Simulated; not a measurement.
## One crystal, many levels of theory: GeSO (1T monolayer (Janus))

Wanted: a ladder of band gaps for GeSO (1T monolayer (Janus)), from density functionals to G0W0.

Program: an electronic-structure code. Level of theory: density functionals, hybrids and G0W0, plane waves, PAW. Results are calculated unless marked as measured.

Most raw output is cut from this account.

In doubt: masses and optical values from hybrid runs of this build are listed as unsure, which bears on the screening that GW takes from such a start.

## (1) Set-up

The cell holds 3 atoms: 1 Ge, 1 O and 1 S. Cell: a = 3.124 Å, b = 3.124 Å, c = 27.900 Å, α = 90.0°, β = 90.0°, γ = 120.0°. Vacuum lies along c.

The structure was relaxed with LDA. The runs that relaxed it are not among those shown. The Coulomb interaction is cut off across the vacuum.

The logs state that the PAW files were generated under PBE.

## (2) LDA on the 9×9×1 mesh

Levels along a band path and on the mesh show where this functional puts the band edges.

This step: DFT, LDA, plane waves, PAW; PAW set soft_1.

input.yaml

```yaml
crystal:
  lattice:
    - [3.1242280959, 0.0, 0.0]
    - [-1.5621140479, 2.7056608982, 0.0]
    - [0.0, 0.0, 27.9]
  atoms:
    - { symbol: Ge, position: [0.0, 0.0, 0.5092491062] }
    - { symbol: O, position: [0.3333333333, 0.6666666667, 0.5417298871] }
    - { symbol: S, position: [0.6666666667, 0.3333333333, 0.4582701129] }
  periodic: [true, true, false]
kpoints:
  mp_grid: { grid: [9, 9, 1] }
  band_path:
    path:
      - [0, 0, 0]
      - [0.5, 0, 0]
      - [0.3333333333333, 0.3333333333333, 0]
      - [0, 0, 0]
    npoints: 10
hamiltonian:
  xc: lda
  pseudopotentials: { kind: paw, paw: { folder: soft_1 }, xc_functional: pbe }
scf:
  occupations: { method: fermi_dirac, width: 0.02 }
  n_extra_bands: 5
output:
  eigenvalues: true
  forces: true
  stress: true
  write_density: true
  write_potential: true
  elf: true
  volumetric_format: npy
```

Started as:

```bash
> dft run input.yaml --threads 4 --pin off --max-ram 17510MiB --backend cpu --events-out ev --progress --plain --runs-dir out
```

Wall time 4 s (4 threads of Arm Neoverse V1, shared host); peak memory 0.46 GiB.

Numbers from this step:

- filled bands: 13
- gap: 0.4636 eV
- valence top at: Γ
- conduction bottom at: Γ
- least direct gap: 0.4635 eV
- cell height: 27.9 Å
- thickness between outer atoms: 2.329 Å
- ionisation potential (top face): 6.488 eV
- electron affinity (top face): 6.025 eV

Over mesh and path the gap is 0.464 eV, direct, at k = Γ. The program's warnings for this run: xc potential rough in thin density.

## (3) LDA+SOC on the 9×9×1 mesh

This run has two-component orbitals with spin-orbit coupling.

This step: DFT, LDA with spin-orbit coupling, plane waves, PAW; PAW set soft_1.

input.yaml, as its differences from that of step 2:

```diff
@@ -21,6 +21,9 @@
   xc: lda
-  pseudopotentials: { kind: paw, paw: { folder: soft_1 }, xc_functional: pbe }
+  pseudopotentials: { kind: paw_fr, paw: { folder: soft_1 }, xc_functional: pbe }
 scf:
   occupations: { method: fermi_dirac, width: 0.02 }
-  n_extra_bands: 5
+  n_extra_bands: 10
+magnetization:
+  noncollinear: true
+  spin_orbit: true
 output:
```

Elapsed: 23 s, on 4 threads; peak memory 1 GiB.

This step gave:

```yaml
filled_bands: 26
gap: 0.4240 eV
valence_top_at: Γ
conduction_bottom_at: Γ
least_direct_gap: 0.4240 eV
cell_height: 27.9 Å
thickness_between_outer_atoms: 2.329 Å
ionisation_potential_top_face: 6.445 eV
electron_affinity_top_face: 6.021 eV
```

Over mesh and path the gap is 0.424 eV, direct, at k = Γ. LDA+SOC against LDA: 0.424 − 0.464 = −0.040 eV, with the same mesh, set of files (read in its fully relativistic form for the spin-orbit run) and cutoff, and both edges at the same k points. The program's warnings for this run: xc potential rough in thin density.

## (4) r2SCAN on the 9×9×1 mesh

r2SCAN is a meta-GGA: it depends on the kinetic-energy density as well as on the density and its gradient.

This step: DFT, r2SCAN, plane waves, PAW; PAW set soft_1.

input.yaml

```yaml
crystal:
  lattice:
    - [3.1242280959, 0.0, 0.0]
    - [-1.5621140479, 2.7056608982, 0.0]
    - [0.0, 0.0, 27.9]
  atoms:
    - { symbol: Ge, position: [0.0, 0.0, 0.5092491062] }
    - { symbol: O, position: [0.3333333333, 0.6666666667, 0.5417298871] }
    - { symbol: S, position: [0.6666666667, 0.3333333333, 0.4582701129] }
  periodic: [true, true, false]
kpoints:
  mp_grid: { grid: [9, 9, 1] }
  band_path:
    path: [[0.0, 0.0, 0.0], [0.5, 0.0, 0.0], [0.3333333333, 0.3333333333, 0.0]]
    npoints: 1
hamiltonian:
  xc: r2scan
  pseudopotentials: { kind: paw, paw: { folder: soft_1 } }
scf:
  occupations: { method: fixed }
  n_extra_bands: 5
output:
  eigenvalues: true
  forces: true
  stress: true
```

Elapsed: 6.5 s, on 4 threads; peak memory 0.89 GiB; 24 s of CPU time.

Numbers from this step:

* gap: 0.9750 eV
* valence top at: Γ
* conduction bottom at: Γ
* least direct gap: 0.9750 eV
* ionisation potential (top face): 6.411 eV
* electron affinity (top face): 5.436 eV

Over mesh and listed points the gap is 0.975 eV, direct, at k = Γ. r2SCAN against LDA: 0.975 − 0.464 = +0.511 eV. The runs also differ in plane-wave cutoff (420 eV and 500 eV), so how much of this comes from the functional alone is not known.

## (5) HSE06 on the 6×6×1 mesh

HSE06 mixes in a quarter of exact exchange at short range.

This step: DFT, HSE06, plane waves, PAW; PAW set soft_1.

input.yaml, as its differences from that of step 4:

```diff
@@ -11,3 +11,3 @@
 kpoints:
-  mp_grid: { grid: [9, 9, 1] }
+  mp_grid: { grid: [6, 6, 1] }
   band_path:
@@ -16,3 +16,3 @@
 hamiltonian:
-  xc: r2scan
+  xc: hse06
   pseudopotentials: { kind: paw, paw: { folder: soft_1 } }
@@ -21,5 +21,8 @@
   n_extra_bands: 5
+  convergence: { dr2_threshold: 1.0e-10 }
 output:
   eigenvalues: true
-  forces: true
-  stress: true
+  write_density: true
+  write_potential: true
+  elf: true
+  volumetric_format: npy
```

Wall time 40 s (4 threads); peak memory 2.6 GiB; 2.5 min of CPU time.

This step gave:

```yaml
gap: 1.553 eV
valence_top_at: Γ
conduction_bottom_at: Γ
least_direct_gap: 1.553 eV
ionisation_potential_top_face: 6.782 eV
electron_affinity_top_face: 5.229 eV
exact_exchange_fraction: 0.25
```

Over mesh and listed points the gap is 1.553 eV, direct, at k = Γ. HSE06 against LDA: 1.553 − 0.464 = +1.089 eV. The runs also differ in mesh (9×9×1 and 6×6×1), so how much of this comes from the functional alone is not known. The program's warnings for this run: xc potential rough in thin density.

## (6) PBE0 on the 6×6×1 mesh

PBE0 mixes in a quarter of exact exchange at all distances.

This step: DFT, PBE0, plane waves, PAW; PAW set soft_1.

input.yaml, as its differences from that of step 5:

```diff
@@ -16,3 +16,3 @@
 hamiltonian:
-  xc: hse06
+  xc: pbe0
   pseudopotentials: { kind: paw, paw: { folder: soft_1 } }
@@ -21,8 +21,3 @@
   n_extra_bands: 5
-  convergence: { dr2_threshold: 1.0e-10 }
 output:
   eigenvalues: true
-  write_density: true
-  write_potential: true
-  elf: true
-  volumetric_format: npy
```

Run time: 38 s. Hardware: 4 threads; peak memory 2.7 GiB; 2.4 min of CPU time.

This step gave:

- gap: 2.262 eV
- valence top at: Γ
- conduction bottom at: Γ
- least direct gap: 2.262 eV
- ionisation potential (top face): 7.158 eV
- electron affinity (top face): 4.896 eV
- exact-exchange fraction: 0.25

Over mesh and listed points the gap is 2.262 eV, direct, at k = Γ. PBE0 against HSE06: 2.262 − 1.553 = +0.709 eV, with the same mesh, files and cutoff, and both edges at the same k points.

## (7) G0W0@LDA, 6×6×1 mesh, 457 empty bands, screening to 90 eV, PAW set soft_1 files

G0W0 replaces the xc potential by a self-energy built once from the orbitals of the start. Levels are corrected in the window of bands that the input names, at points of the mesh.

This step: G0W0 on LDA, plane waves, PAW; PAW set soft_1.

input.yaml

```yaml
crystal:
  lattice:
    - [3.1242280959, 0.0, 0.0]
    - [-1.5621140479, 2.7056608982, 0.0]
    - [0.0, 0.0, 27.9]
  atoms:
    - { symbol: Ge, position: [0.0, 0.0, 0.5092491062] }
    - { symbol: O, position: [0.3333333333, 0.6666666667, 0.5417298871] }
    - { symbol: S, position: [0.6666666667, 0.3333333333, 0.4582701129] }
  periodic: [true, true, false]
kpoints:
  mp_grid: { grid: [6, 6, 1] }
hamiltonian:
  xc: lda
  pseudopotentials: { kind: paw, paw: { folder: soft_1 }, xc_functional: pbe }
scf:
  occupations: { method: fixed }
  convergence: { dr2_threshold: 1.0e-10 }
gw:
  n_empty_bands: 457
  ecut_chi: 90.0
  qp_bands: [v2, c2]
  qp_kpoints: band_edges
  screening: { model: contour_deformation }
```

Run time: 3.6 min. Hardware: 4 threads; peak memory 3.7 GiB.

This step gave:

```
bands summed                                    : 470
plane waves in the screening matrix             : 493
G0W0 gap over the corrected points              : 1.917 eV
k of the valence top                            : 0, 0, 0
k of the conduction bottom                      : 0, 0, 0
starting gap on the mesh                        : 0.4532 eV
Z at the valence top                            : 0.6028
Z at the conduction bottom                      : 0.6255
least direct G0W0 gap over the corrected points : 1.917 eV
```

Over 5 of 7 irreducible mesh points the G0W0 gap is 1.917 eV, direct, at k = Γ. The LDA gap of this run on the mesh is 0.453 eV. The two states that bound the G0W0 gap lie that far apart at the start, so the correction of the gap is 1.917 − 0.453 = +1.464 eV. The program marks 19 of the 20 corrected levels as in doubt (Σc rises, energies apart, Z under floor), among them the valence top and conduction bottom.

## (8) G0W0@HSE06, 6×6×1 mesh, 212 empty bands, screening to 54 eV, PAW set soft_1 files

This step: G0W0 on HSE06, plane waves, PAW; PAW set soft_1.

input.yaml, the sections that differ from step 7:

```yaml
hamiltonian:
  xc: hse06
  pseudopotentials: { kind: paw, paw: { folder: soft_1 } }
scf:
  occupations: { method: fixed }
gw:
  n_empty_bands: 212
  ecut_chi: 54.0
  qp_bands: [v2, c2]
  qp_kpoints: band_edges
  screening: { model: contour_deformation }
# crystal, kpoints: as in step 7
```

It took 2.6 min on 4 threads; peak memory 2.7 GiB.

Numbers from this step:

| Property | Result |
| --- | --- |
| bands summed | 225 |
| plane waves in the screening matrix | 195 |
| G0W0 gap over the corrected points | 2.599 eV |
| k of the valence top | 0, 0, 0 |
| k of the conduction bottom | 0, 0, 0 |
| starting gap on the mesh | 1.553 eV |
| Z at the valence top | 0.7933 |
| Z at the conduction bottom | 0.8212 |
| least direct G0W0 gap over the corrected points | 2.599 eV |

Over 5 of 7 irreducible mesh points the G0W0 gap is 2.599 eV, direct, at k = Γ. The HSE06 gap of this run on the mesh is 1.553 eV. The two states that bound the G0W0 gap lie that far apart at the start, so the correction of the gap is 2.599 − 1.553 = +1.046 eV. G0W0@HSE06 against G0W0@LDA with 225 bands (a further run, in the table below): 2.599 − 1.870 = +0.729 eV, with the same mesh, files and cutoffs, and both edges at the same k points. The program doubts an edge level of G0W0@LDA with 225 bands (6×6×1, soft_1 PAW). The program marks 1 of the 20 corrected levels as in doubt (Σc rises), neither edge state among them.

## (9) All levels together

Each gap is the least one over the points named; times are wall times on shared hosts, not benchmarks. A G0W0 time includes the run's own self-consistent start. Runs with listed points see these and the mesh alone, so an edge that moves elsewhere is missed. Rows marked * are further runs, not shown as steps, whose inputs differ from the G0W0 step on the same start in the columns given; solver thresholds can differ too. Rows marked ? have an edge level that the program doubts.

| level | mesh | files, cutoff | bands summed, screening | points | gap (eV) | valence top | conduction bottom | least direct gap (eV) | time |
| --- | --- | --- | --- | --- | --- | --- | --- | --- | --- |
| LDA | 9×9×1 | soft_1 PAW, 420 eV | - | mesh and path | 0.464 | Γ | Γ | 0.464 | 4 s |
| LDA+SOC | 9×9×1 | soft_1 PAW, 420 eV | - | mesh and path | 0.424 | Γ | Γ | 0.424 | 23 s |
| r2SCAN | 9×9×1 | soft_1 PAW, 500 eV | - | mesh and listed points | 0.975 | Γ | Γ | 0.975 | 6.5 s |
| HSE06 | 6×6×1 | soft_1 PAW, 420 eV | - | mesh and listed points | 1.553 | Γ | Γ | 1.553 | 40 s |
| PBE0 | 6×6×1 | soft_1 PAW, 420 eV | - | mesh and listed points | 2.262 | Γ | Γ | 2.262 | 38 s |
| G0W0@LDA*? | 6×6×1 | soft_1 PAW, 420 eV | 88, 27 eV | 5 of 7 irreducible mesh points | 1.809 | Γ | Γ | 1.809 | 12 s |
| G0W0@LDA*? | 6×6×1 | soft_1 PAW, 420 eV | 225, 54 eV | 5 of 7 irreducible mesh points | 1.870 | Γ | Γ | 1.870 | 43 s |
| G0W0@LDA? | 6×6×1 | soft_1 PAW, 420 eV | 470, 90 eV | 5 of 7 irreducible mesh points | 1.917 | Γ | Γ | 1.917 | 3.6 min |
| G0W0@LDA*? | 6×6×1 | soft_1 PAW, 420 eV | 853, 135 eV | 5 of 7 irreducible mesh points | 1.882 | Γ | Γ | 1.882 | 15 min |
| G0W0@LDA*? | 9×9×1 | soft_1 PAW, 420 eV | 225, 54 eV | 8 of 12 irreducible mesh points | 1.922 | Γ | Γ | 1.922 | 2.2 min |
| G0W0@LDA*? | 3×3×1 | soft_1 PAW, 420 eV | 225, 54 eV | 2 of 3 irreducible mesh points | 0.711 | Γ | Γ | 0.711 | 12 s |
| G0W0@HSE06 | 6×6×1 | soft_1 PAW, 420 eV | 225, 54 eV | 5 of 7 irreducible mesh points | 2.599 | Γ | Γ | 2.599 | 2.6 min |

## (10) Summary of results

```yaml
lda_over_mesh_and_path: 0.464 eV
lda_soc_over_mesh_and_path: 0.424 eV
r2scan_over_mesh_and_listed_points: 0.975 eV
hse06_over_mesh_and_listed_points: 1.553 eV
pbe0_over_mesh_and_listed_points: 2.262 eV
g0w0_lda_470_bands_6x6x1_over_5_of_7_irreducible_mesh_points: 1.917 eV
g0w0_hse06_over_5_of_7_irreducible_mesh_points: 2.599 eV
known_limits: finite bands, screening cutoff and k mesh; no spin-orbit coupling in G0W0; screening cutoff under 40 eV in some runs; crude mesh
```

What this shows: The rows run from 0.424 eV (LDA+SOC) to 2.599 eV (G0W0@HSE06). They differ in mesh, plane-wave cutoff, bands and screening cutoff of G0W0 and the points over which the gap was sought as well as in level, so only pairs that share these are like for like. LDA+SOC against LDA: 0.424 − 0.464 = −0.040 eV, with the same mesh, set of files (read in its fully relativistic form for the spin-orbit run) and cutoff, and both edges at the same k points. PBE0 against HSE06: 2.262 − 1.553 = +0.709 eV, with the same mesh, files and cutoff, and both edges at the same k points. G0W0@HSE06 against G0W0@LDA with 225 bands: 2.599 − 1.870 = +0.729 eV, with the same mesh, files and cutoffs, and both edges at the same k points. The program doubts an edge level of G0W0@LDA with 225 bands (6×6×1, soft_1 PAW). G0W0@LDA (470 bands, 6×6×1) moves the gap of its own start on the mesh by 1.917 − 0.453 = +1.464 eV, between the same two levels. Both edges that LDA shows over mesh and path lie at k points where levels were corrected. Levels at other points were not corrected, so a lower G0W0 gap elsewhere in the zone is not ruled out. G0W0@HSE06 moves the gap of its own start on the mesh by 2.599 − 1.553 = +1.046 eV, between the same two levels. Both edges that HSE06 shows over mesh and listed points lie at k points where levels were corrected. Levels at other points were not corrected, so a lower G0W0 gap elsewhere in the zone is not ruled out. What spin-orbit coupling does to the G0W0 levels was not computed, so no sum with the G0W0 gap is formed. For G0W0@LDA: from 88 bands and 27 eV to 853 bands and 135 eV the gap moves by 1.882 − 1.809 = +0.073 eV (rung by rung 1.809, 1.870, 1.917, 1.882 eV); bands and screening cutoff rise together, so their parts are not told apart. An edge row is in doubt in the runs with 225, 470 and 853 bands, so no limit is drawn and it is not known. The other G0W0 rows are shown at one basis each (225 bands), so their distance from the limit is not known here. With the 9×9×1 mesh in place of the 6×6×1 mesh and all else as in the G0W0@LDA row with 225 bands, the gap differs by 1.922 − 1.870 = +0.052 eV, and that of the start by 0.464 − 0.453 = +0.011 eV. The program doubts an edge level of G0W0@LDA with 225 bands (9×9×1, soft_1 PAW). The program doubts an edge level of G0W0@LDA with 225 bands (6×6×1, soft_1 PAW). With the 3×3×1 mesh in place of the 6×6×1 mesh and all else as in the G0W0@LDA row with 225 bands, the gap differs by 0.711 − 1.870 = −1.159 eV, and that of the start by 0.417 − 0.453 = −0.036 eV. The program doubts an edge level of G0W0@LDA with 225 bands (3×3×1, soft_1 PAW). The program doubts an edge level of G0W0@LDA with 225 bands (6×6×1, soft_1 PAW). For G0W0@LDA (470 bands, 6×6×1): the program marks 19 of the 20 corrected levels as in doubt (Σc rises, energies apart, Z under floor), among them the valence top and conduction bottom. For G0W0@HSE06: the program marks 1 of the 20 corrected levels as in doubt (Σc rises), neither edge state among them. The G0W0 runs are scalar-relativistic. G0W0 is shown with one set of atomic data (soft_1 PAW), so the error from the files is not known here. A screening cutoff under 40 eV is crude: G0W0@LDA with 88 bands at 27 eV. The 3×3×1 mesh is crude for this cell: the images of its supercell lie only 9 Å apart.

[Paths, hosts, dates, memory and timing lines, banners, echoed tables and standing remarks are left out of the program output.]

[Logs are printed without paths, hosts, clocks, repeated set-up lines and the standing remarks that a program may print on its own settings, such as how far it seeks lower states.]

[Runs of the session that timed out or met a known fault of the program may be left out.]

[Cells called generated may have been cut or substituted from an entry of the Crystallography Open Database or the Materials Project.]

[Hosts, paths, dates, database ids (printed as entryN), source tags and the programs' standing remarks are cut or masked in the printed files.]
